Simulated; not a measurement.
# 2H-WSSe bilayer (AA) in a perpendicular field

Wanted: the out-of-plane response of the 2H-WSSe bilayer (AA). A positive field points along +c.

Calculated with an electronic-structure code; plane-wave DFT, PBE-D3(BJ), built-in PAW (set soft_1); PAW set soft_1, in the first sound run; inputs show where later runs differ.

Most raw output is cut from this account.

**1. The starting structure**

The cell holds 6 atoms: 2 Se, 2 W and 2 S. Its edges and angles: a = 3.250 Å, b = 3.250 Å, c = 51.560 Å, α = 90.0°, β = 90.0°, γ = 120.0°. Regions: layer 1: 2H-WSSe, 3 atoms (1 Se, 1 W and 1 S); layer 2: 2H-WSSe, 3 atoms (1 Se, 1 W and 1 S). Vacuum lies along c.

**2. Relaxation**

The starting cell is a guess, so the in-plane lattice and the atoms are relaxed first, with the slab cut off from its images along the normal.

input.yaml

```yaml
crystal:
  lattice:
    - [3.25, 0.0, 0.0]
    - [-1.625, 2.8145825623, 0.0]
    - [0.0, 0.0, 51.5596256159]
  atoms:
    - { symbol: Se, position: [0.3333333333, 0.6666666667, 0.400507175] }
    - { symbol: W, position: [0.0, 0.0, 0.4375656275] }
    - { symbol: S, position: [0.3333333333, 0.6666666667, 0.4704225936] }
    - { symbol: Se, position: [0.3333333333, 0.6666666667, 0.5295774064] }
    - { symbol: W, position: [0.0, 0.0, 0.5666358588] }
    - { symbol: S, position: [0.3333333333, 0.6666666667, 0.599492825] }
  periodic: [true, true, false]
kpoints:
  mp_grid: { grid: [12, 12, 1] }
hamiltonian:
  xc: pbe
  dispersion: d3bj
  pseudopotentials: { kind: paw, paw: { folder: soft_1 } }
scf:
  occupations: { method: fermi_dirac, width: 0.05 }
  convergence: { dr2_threshold: 1.0e-09 }
relax:
  f_tol: 0.004
  max_steps: 90
  cell: {}
output:
  write_potential: true
  write_density: true
  volumetric_format: npy
```

Command:

```sh
$ dft run input.yaml --threads 4 --pin off --max-ram 6144MiB --backend cpu --events-out ev --progress --plain --runs-dir out
```

Wall time 2.2 min (4 threads of Intel Xeon Platinum 8259CL at 2.50GHz (Skylake/Cascade Lake), shared host); peak memory 1.1 GiB; 8.4 min of CPU time.

Step by step:

```csv
step,energy less that of the first step (eV),largest force component (eV/Å),volume (Å³)
1,0.0000,3.0547,471.64
2,-1.1227,0.7571,465.81
3,-1.1408,0.2723,463.70
4,-1.1489,0.1354,461.97
5,-1.1506,0.0071,462.26
6,-1.1506,0.0029,462.57
7*,-1.1501,0.0027,462.57
```

Relaxation steps marked * repeat the geometry before them on a plane-wave basis chosen anew for their cell, so energy and pressure can jump there.

The run keeps the 6 symmetry operations that it works with, so distortions that break them were not tested.

```csv
cell as run,before,after,change
a (Å),3.250,3.219,-1.0 %
b (Å),3.250,3.219,-1.0 %
```

The atoms that moved most (Å, along periodic axes as changes of fractional coordinates times the final cell, across vacuum about the mean position):

```csv
atom,dx,dy,dz,length
Se4,0.000,0.000,0.269,0.269
S3,0.000,0.000,-0.256,0.256
W2,0.000,0.000,-0.103,0.103
Se1,0.000,0.000,0.088,0.088
W5,0.000,0.000,0.076,0.076
S6,0.000,0.000,-0.074,0.074
```

Final coordinates:

```xyz
6
Lattice="3.2186 0.0000 0.0000 -1.6093 2.7874 0.0000 0.0000 0.0000 51.5596" Properties=species:S:1:pos:R:3
Se    0.0000    1.8583   20.7382
W     0.0000    0.0000   22.4573
S     0.0000    1.8583   23.9986
Se    0.0000    1.8583   27.5737
W     0.0000    0.0000   29.2920
S     0.0000    1.8583   30.8356
```

The lattice constant a goes from 3.250 to 3.219 Å.

**3. Atoms held, field 0**

A sawtooth potential applies the field, turning back in the middle of the vacuum. With the dipole correction the typed value is the field outside the slab. The induced dipole is small, so the SCF threshold is tight.

The cell differs from the one that the last finished run ended in (c 51.560 → 28.097 Å).

input.yaml

```yaml
crystal:
  lattice:
    - [3.218599314, 0.0, 0.0]
    - [-1.609299657, 2.7873887705, 0.0]
    - [0.0, 0.0, 28.0973920595]
  atoms:
    - { symbol: Se, position: [0.3333333333, 0.6666666667, 0.3203144257] }
    - { symbol: W, position: [0.0, 0.0, 0.3814979486] }
    - { symbol: S, position: [0.3333333333, 0.6666666667, 0.4363509202] }
    - { symbol: Se, position: [0.3333333333, 0.6666666667, 0.5635912833] }
    - { symbol: W, position: [0.0, 0.0, 0.6247475673] }
    - { symbol: S, position: [0.3333333333, 0.6666666667, 0.6796855743] }
kpoints:
  mp_grid: { grid: [18, 18, 1] }
  band_path:
    path: [[0, 0, 0], [0.5, 0, 0], [0.33333333, 0.33333333, 0], [0, 0, 0]]
    npoints: 16
hamiltonian:
  xc: pbe
  dispersion: d3bj
  pseudopotentials: { kind: paw, paw: { folder: soft_1 } }
scf:
  occupations: { method: fermi_dirac, width: 0.02585 }
  convergence: { dr2_threshold: 1.0e-10 }
efield:
  axis: 3
  dipole_correction: true
  ramp_position: 0.97
  ramp_width: 0.06
  amplitude: 0
output:
  dos: { projected: true, e_range: [-6, 5] }
  bader: true
  write_potential: true
  write_density: true
  volumetric_format: npy
  elf: true
```

The job ended after 59 s (4 threads; peak memory 0.89 GiB; 3.8 min of CPU time).

Numbers from this step:

```yaml
gap_on_the_k_mesh: 1.094 eV
dipole_along_the_normal: -0.07025 e·Å
gap_along_the_path: 1.094 eV
smallest_direct_gap_along_the_path: 1.145 eV
step_between_the_vacuum_levels: 1.417 eV
ionisation_energy_upper_face: 5.766 eV
electron_affinity_upper_face: 4.672 eV
ionisation_energy_lower_face: 4.349 eV
gap_the_smaller_of_path_and_mesh: 1.094 eV
```

Running mean over a fixed 2.8 Å (it still follows the layers) of the planar mean; the ramp of the sawtooth is left out. Electron's electrostatic potential energy less the Fermi level against z:

```csv
z (Å),electron's electrostatic potential energy less the Fermi level (eV)
4,3.82
5,3.81
6,3.76
7,2.74
8,-0.371
9,-4.73
10,-9.46
11,-10.8
12,-8.05
13,-2.19
14,1.16
15,-0.397
16,-5.09
17,-9.02
18,-10.2
19,-6.23
20,-0.610
21,4.09
22,5.18
23,5.23
24,5.23
25,5.23
```

The density of states has structure finer than the step of the table below, so its rows give means over 0.2 eV, whole bins alone (the curve runs from -6 to 2.35 eV). Peaks (eV: height): -4.79: 10.5, -4.57: 8.59, -1.86: 8.65, 1.44: 9.31, 2.11: 8.75, 2.22: 8.84, 2.30: 9.21.

The density of states by energy, zero at the Fermi level of the run, which the smearing sets inside the gap; means over each step:

```csv
energy (eV),density of states (states/eV a cell)
-5.8,4.34
-5.6,4.00
-5.4,5.21
-5.2,1.98
-5.0,2.95
-4.8,7.74
-4.6,5.67
-4.4,4.16
-4.2,3.20
-4.0,4.92
-3.8,6.15
-3.6,4.13
-3.4,5.24
-3.2,5.04
-3.0,5.01
-2.8,5.00
-2.6,5.27
-2.4,5.29
-2.2,4.60
-2.0,4.18
-1.8,5.11
-1.6,2.83
-1.4,3.19
-1.2,3.95
-1.0,2.10
-0.8,1.40
-0.6,0.719
-0.4,0
-0.2,0
0.0,0
0.2,0
0.4,0
0.6,1.07
0.8,2.88
1.0,2.59
1.2,2.10
1.4,7.64
1.6,5.50
1.8,6.35
2.0,6.37
2.2,7.19
```

Projected DOS per atom over height of the atomic layer and energy from the Fermi level. Layers: Se W S Se W S from below.

Ten even steps from '_' (0.00 states/eV) to '@' (2.83 states/eV), each cell a mean:
```
..==..::@@::
..%%::..++..
::@@::..--__
..++________
..--________
____________
____________
____________
________--..
__..__..++::
..==........
..==..==--::
::::..==::--
==--..::..::
==::--..--::
--::--..--::
..::::----==
::----......
----==----==
......::..::
--====......
::..::------
```
Columns: height of the atomic layer (Å) from 9 to 19.1 (not evenly spaced); rows upwards: energy from the Fermi level (eV) from -5.96 to 2.32.

Electronic bands along the path, in eV, zero at the Fermi level of the run, which the smearing sets inside the gap:

```csv
point,band 33,band 34,band 35,band 36,band 37,band 38,band 39,band 40
Γ,-1.74,-1.74,-1.28,-0.59,1.77,1.77,2.01,2.01
halfway,-2.35,-2.07,-1.92,-1.37,0.81,1.34,1.48,2.02
M,-2.16,-2.10,-1.48,-1.44,1.55,1.82,2.23,2.42
halfway,-3.21,-2.67,-1.57,-0.89,1.22,1.89,2.12,2.38
K,-3.62,-2.85,-1.21,-0.53,0.61,1.30,1.80,2.55
halfway,-2.58,-2.08,-1.77,-1.24,0.56,1.24,1.43,1.80
Γ,-1.74,-1.74,-1.28,-0.59,1.77,1.77,2.01,2.01
```

Electrostatic potential energy in the ca plane at fractional y = 0.667, with atoms of Se and S within 0.2 Å of it. With pseudopotentials it is smooth inside the atoms' cores, unlike the true potential.

Values in eV, 5 rows by 16 columns, each cell a mean:
```
  8   8   8   7   7   7   6   3  -8 -10   4   6   7   6   3 -10
  8   8   8   7   7   7   3  -3  -4  -5  -1   5   7   2  -3  -5
  8   8   8   7   7   7  -6  -7  -3  -3 -25  -5   6  -7  -8   0
  8   8   8   7   7   7  -6  -1  -4  -5 -26  -9   6  -6  -3  -1
  8   8   8   7   7   7  -1 -10  -3  -3 -11   2   7  -3  -9  -2
```
Columns run along c (16.0 Å, from fractional 0.07 to 0.64 of the cell; values clipped at the 3rd and 97th percentile), rows up along a (3.2 Å). Atoms in or near the plane, at fractional coordinates: Se at (0.32, 0.33), S at (0.44, 0.33), Se at (0.56, 0.33).

Valence density in the ca plane at fractional y = 0.667, with atoms of Se and S within 0.2 Å of it. It is the smooth field of the valence electrons, not physical close to the nuclei.

Ten steps, logarithmic in the rise over the least value, from '0' (0 e/Å³) to '9' (34 e/Å³), each cell a mean:
```
00000000000000011112221110000000001111222111
00000000000000001112221100000000000111222110
00000000000000111111111111100000011111111111
00000000000001344211112222210000134321111222
00000000000012698321112222310001269732111222
00000000000012698421112222310001279832111221
00000000000012354211112222210001245421111222
00000000000001122111111221100000112211111122
```
Columns run along c (16.0 Å, from fractional 0.12 to 0.69 of the cell), rows up along a (3.2 Å). Atoms in or near the plane, at fractional coordinates: Se at (0.32, 0.33), S at (0.44, 0.33), Se at (0.56, 0.33), S at (0.68, 0.33).

ELF in the ca plane at fractional y = 0.667, with atoms of Se and S within 0.2 Å of it. It is the smooth field of the valence electrons, not physical close to the nuclei.

Ten even steps from '0' (0.00) to '9' (0.93), each cell a mean:
```
00000000000000000123332233123321000012333223
00000000000000000112331233122211000012232123
00000000000000024567764222357765300356776422
00000000000001368887677422587799611688777632
00000000000002579984256423662279811798325642
00000000000002579983146423661179812797325642
00000000000001368987677422687799711698667642
00000000000000125777775322368876300467777522
```
Columns run along c (16.0 Å, from fractional 0.07 to 0.64 of the cell), rows up along a (3.2 Å). Atoms in or near the plane, at fractional coordinates: Se at (0.32, 0.33), S at (0.44, 0.33), Se at (0.56, 0.33).

The gap is 1.09 eV, with the valence edge 5.77 eV and the conduction edge 4.67 eV under the upper vacuum level. Spin-orbit coupling, left out in this run, matters for the bands of elements this heavy.

**4. Atoms held, field 0.05 V/Å**

input.yaml, as its differences from that of step 3:

```diff
@@ -29,6 +29,4 @@
   ramp_width: 0.06
-  amplitude: 0
+  amplitude: 0.05
 output:
-  dos: { projected: true, e_range: [-6, 5] }
-  bader: true
   write_potential: true
@@ -36,2 +34 @@
   volumetric_format: npy
-  elf: true
```

Elapsed: 29 s, on 4 threads; peak memory 0.86 GiB; 1.9 min of CPU time.

The dipole is -0.0434 e·Å, 0.0268 e·Å from its value without field, and the gap 1.026 eV.

**5. Single point, field -0.05 V/Å**

input.yaml, as its differences from that of step 4:

```diff
@@ -29,3 +29,3 @@
   ramp_width: 0.06
-  amplitude: 0.05
+  amplitude: -0.05
 output:
```

Elapsed: 29 s, on 4 threads; peak memory 0.86 GiB; 1.9 min of CPU time.

The dipole is -0.0971 e·Å, -0.0268 e·Å from its value without field, and the gap 1.161 eV.

**6. Atoms held, field 0.1 V/Å**

input.yaml, as its differences from that of step 5:

```diff
@@ -27,5 +27,5 @@
   dipole_correction: true
-  ramp_position: 0.97
-  ramp_width: 0.06
-  amplitude: -0.05
+  ramp_position: 0.9555
+  ramp_width: 0.0836
+  amplitude: 0.1
 output:
```

It took 30 s on 4 threads; peak memory 0.86 GiB; 1.9 min of CPU time.

The dipole is -0.0166 e·Å, 0.0537 e·Å from its value without field, and the gap 0.959 eV.

**7. Atoms held, field 0.2 V/Å**

input.yaml, as its differences from that of step 6:

```diff
@@ -29,3 +29,3 @@
   ramp_width: 0.0836
-  amplitude: 0.1
+  amplitude: 0.2
 output:
```

It took 31 s on 4 threads; peak memory 0.86 GiB.

The dipole is 0.0372 e·Å, 0.107 e·Å from its value without field, and the gap 0.823 eV.

**8. Single point, field 0.3 V/Å**

input.yaml, as its differences from that of step 7:

```diff
@@ -27,6 +27,8 @@
   dipole_correction: true
-  ramp_position: 0.9555
-  ramp_width: 0.0836
-  amplitude: 0.2
+  ramp_position: 0.953
+  ramp_width: 0.0887
+  amplitude: 0.3
 output:
+  dos: { projected: true, e_range: [-6, 5] }
+  bader: true
   write_potential: true
@@ -34 +36,2 @@
   volumetric_format: npy
+  elf: true
```

Run time: 59 s. Hardware: 4 threads; peak memory 0.85 GiB.

The dipole is 0.0911 e·Å, 0.161 e·Å from its value without field, and the gap 0.688 eV.

**9. Response, atoms held**

This step: plane-wave DFT, PBE-D3(BJ), built-in PAW (set soft_1); response to a field along the normal, atoms held; PAW set soft_1.

The dipoles give the slope, and the difference of two potentials shows where the field is screened.

This step gave:

```yaml
equivalent_conductor_thickness_p_eps_0ae: 10.82 Å
distance_between_the_outer_atoms: 10.10 Å
```

Table of dipole of the cell by applied field:

```csv
applied field (V/Å),dipole of the cell (e·Å)
-0.050,-0.0971
0.000,-0.0703
0.050,-0.0434
0.100,-0.0166
0.200,0.0372
0.300,0.0911
```

Local field over the applied field, running mean. From the potentials at -0.05 and 0.05 V/Å; running mean over 2.5 Å. The local field over applied field by z:

```csv
z (Å),local field over applied field
4.5,0.998
5.0,0.995
5.5,0.985
6.0,0.960
6.5,0.899
7.0,0.782
7.5,0.620
8.0,0.444
8.5,0.271
9.0,0.138
9.5,0.0704
10.0,0.0454
10.5,0.0358
11.0,0.0452
11.5,0.0647
12.0,0.110
12.5,0.209
13.0,0.330
13.5,0.423
14.0,0.453
14.5,0.416
15.0,0.317
15.5,0.192
16.0,0.0964
16.5,0.0546
17.0,0.0411
17.5,0.0379
18.0,0.0537
18.5,0.0837
19.0,0.156
19.5,0.291
20.0,0.462
20.5,0.637
21.0,0.796
21.5,0.909
22.0,0.965
22.5,0.987
23.0,0.996
23.5,0.999
```

Electrons, planar mean, per unit field. The induced electron density by z:

z (Å), induced electron density (e/Å³ per V/Å) and a bar from the least value:
```
        5    0.00002 ###############
        6    0.00019 ################
        7    0.00127 ####################
        8    0.00355 ##############################
        9    0.00085 ###################
       10   -0.00083 ############
       11    0.00042 #################
       12   -0.00080 ############
       13   -0.00294 ###
       14    0.00014 ################
       15    0.00278 ###########################
       16    0.00062 ##################
       17   -0.00068 ############
       18    0.00034 #################
       19   -0.00102 ###########
       20   -0.00358 
       21   -0.00118 ##########
       22   -0.00016 ##############
       23   -0.00002 ###############
```

The smaller of the gaps on the path and on the k-mesh, counted as 0 under 0.03 eV. Table of gap by applied field:

```csv
applied field (V/Å),gap (eV)
-0.050,1.16
0.000,1.09
0.050,1.03
0.100,0.959
0.200,0.823
0.300,0.688
```

By hand: between -0.05 and 0.05 V/Å the dipole changes by 0.05362 e·Å, a slope of 0.5362 e·Å²/V. A perfect conductor of thickness t has p = ε₀AEt, so t = 180.95 × 0.5362 / 8.971 = 10.82 Å (e/ε₀ = 180.95 V·Å, A in Å²).

The induced dipole is that of a conductor 10.82 Å thick.

**10. With spin-orbit coupling, k-mesh 12×12×1**

This step: plane-wave DFT, PBE, fully relativistic PAW with spin-orbit coupling; PAW set soft_1.

Heavy atoms split their bands by spin-orbit coupling, so this run uses fully relativistic files and two-component states.

input.yaml, as its differences from that of step 8:

```diff
@@ -13,3 +13,3 @@
 kpoints:
-  mp_grid: { grid: [18, 18, 1] }
+  mp_grid: { grid: [12, 12, 1] }
   band_path:
@@ -19,7 +19,9 @@
   xc: pbe
-  dispersion: d3bj
-  pseudopotentials: { kind: paw, paw: { folder: soft_1 } }
+  pseudopotentials: { kind: paw_fr, paw: { folder: soft_1 } }
+magnetization:
+  noncollinear: true
+  spin_orbit: true
 scf:
   occupations: { method: fermi_dirac, width: 0.02585 }
-  convergence: { dr2_threshold: 1.0e-10 }
+  convergence: { dr2_threshold: 1.0e-09 }
 efield:
@@ -27,8 +29,6 @@
   dipole_correction: true
-  ramp_position: 0.953
-  ramp_width: 0.0887
-  amplitude: 0.3
+  ramp_position: 0.97
+  ramp_width: 0.06
+  amplitude: 0
 output:
-  dos: { projected: true, e_range: [-6, 5] }
-  bader: true
   write_potential: true
@@ -36,2 +36 @@
   volumetric_format: npy
-  elf: true
```

Run time: 2 min. Hardware: 4 threads; peak memory 2.3 GiB.

This step gave:

- dipole along the normal: -0.07055 e·Å
- gap along the path: 0.7668 eV
- smallest direct gap along the path: 0.8743 eV
- step between the vacuum levels: 1.423 eV
- ionisation energy, upper face: 5.540 eV
- electron affinity, upper face: 4.774 eV
- ionisation energy, lower face: 4.118 eV
- gap, the smaller of path and mesh: 0.7668 eV

The electronic bands at the labelled points (eV, zero at the Fermi level of the run, which the smearing sets inside the gap):

```csv
point,band 69,band 70,band 71,band 72,band 73,band 74,band 75,band 76
Γ,-1.31,-1.31,-0.60,-0.60,1.62,1.62,1.71,1.71
halfway,-1.96,-1.94,-1.41,-1.39,0.64,0.81,1.27,1.29
M,-1.67,-1.67,-1.37,-1.37,1.38,1.38,1.82,1.82
halfway,-1.80,-1.46,-1.12,-0.77,1.05,1.23,1.72,1.80
K,-1.48,-1.05,-0.80,-0.37,0.51,0.54,1.19,1.23
halfway,-1.86,-1.76,-1.40,-1.17,0.40,0.58,1.10,1.22
Γ,-1.31,-1.31,-0.60,-0.60,1.62,1.62,1.71,1.71
```

The gap is 0.77 eV, with the valence edge 5.54 eV and the conduction edge 4.77 eV under the upper vacuum level.

**11. With spin-orbit coupling, k-mesh 12×12×1, field 0.3 V/Å**

The same in a field along the normal.

input.yaml, as its differences from that of step 10:

```diff
@@ -14,5 +14,3 @@
   mp_grid: { grid: [12, 12, 1] }
-  band_path:
-    path: [[0, 0, 0], [0.5, 0, 0], [0.33333333, 0.33333333, 0], [0, 0, 0]]
-    npoints: 16
+  band_path: { path: [[0, 0, 0], [0.12, 0, 0]], npoints: 24 }
 hamiltonian:
@@ -29,5 +27,5 @@
   dipole_correction: true
-  ramp_position: 0.97
-  ramp_width: 0.06
-  amplitude: 0
+  ramp_position: 0.953
+  ramp_width: 0.0887
+  amplitude: 0.3
 output:
```

Wall time 1.8 min (4 threads); peak memory 2.3 GiB; 7.1 min of CPU time.

This step gave:

* dipole along the normal: 0.09102 e·Å
* gap along the path: 1.344 eV
* smallest direct gap along the path: 1.476 eV
* gap, the smaller of path and mesh: 0.3663 eV

The dipole is 0.0910 e·Å, and the gap 0.366 eV.

(Continued in part 2 of 2.)

[Logs are printed without paths, hosts, clocks, repeated set-up lines and the standing remarks that a program may print on its own settings, such as how far it seeks lower states.]

[Hosts, paths, dates, database ids (printed as entryN), source tags and the programs' standing remarks are cut or masked in the printed files.]

[Maps of the electrostatic potential energy from the program leave out the sawtooth potential of an applied field or a dipole correction, so their vacuum need not be flat; planar profiles and work functions include it.]

[The density of states shown here was stored with 400 of the rows of the run's finer table, so its peaks can read low, often by over a quarter, or be missed, and its means over a window can be off by a tenth or more.]
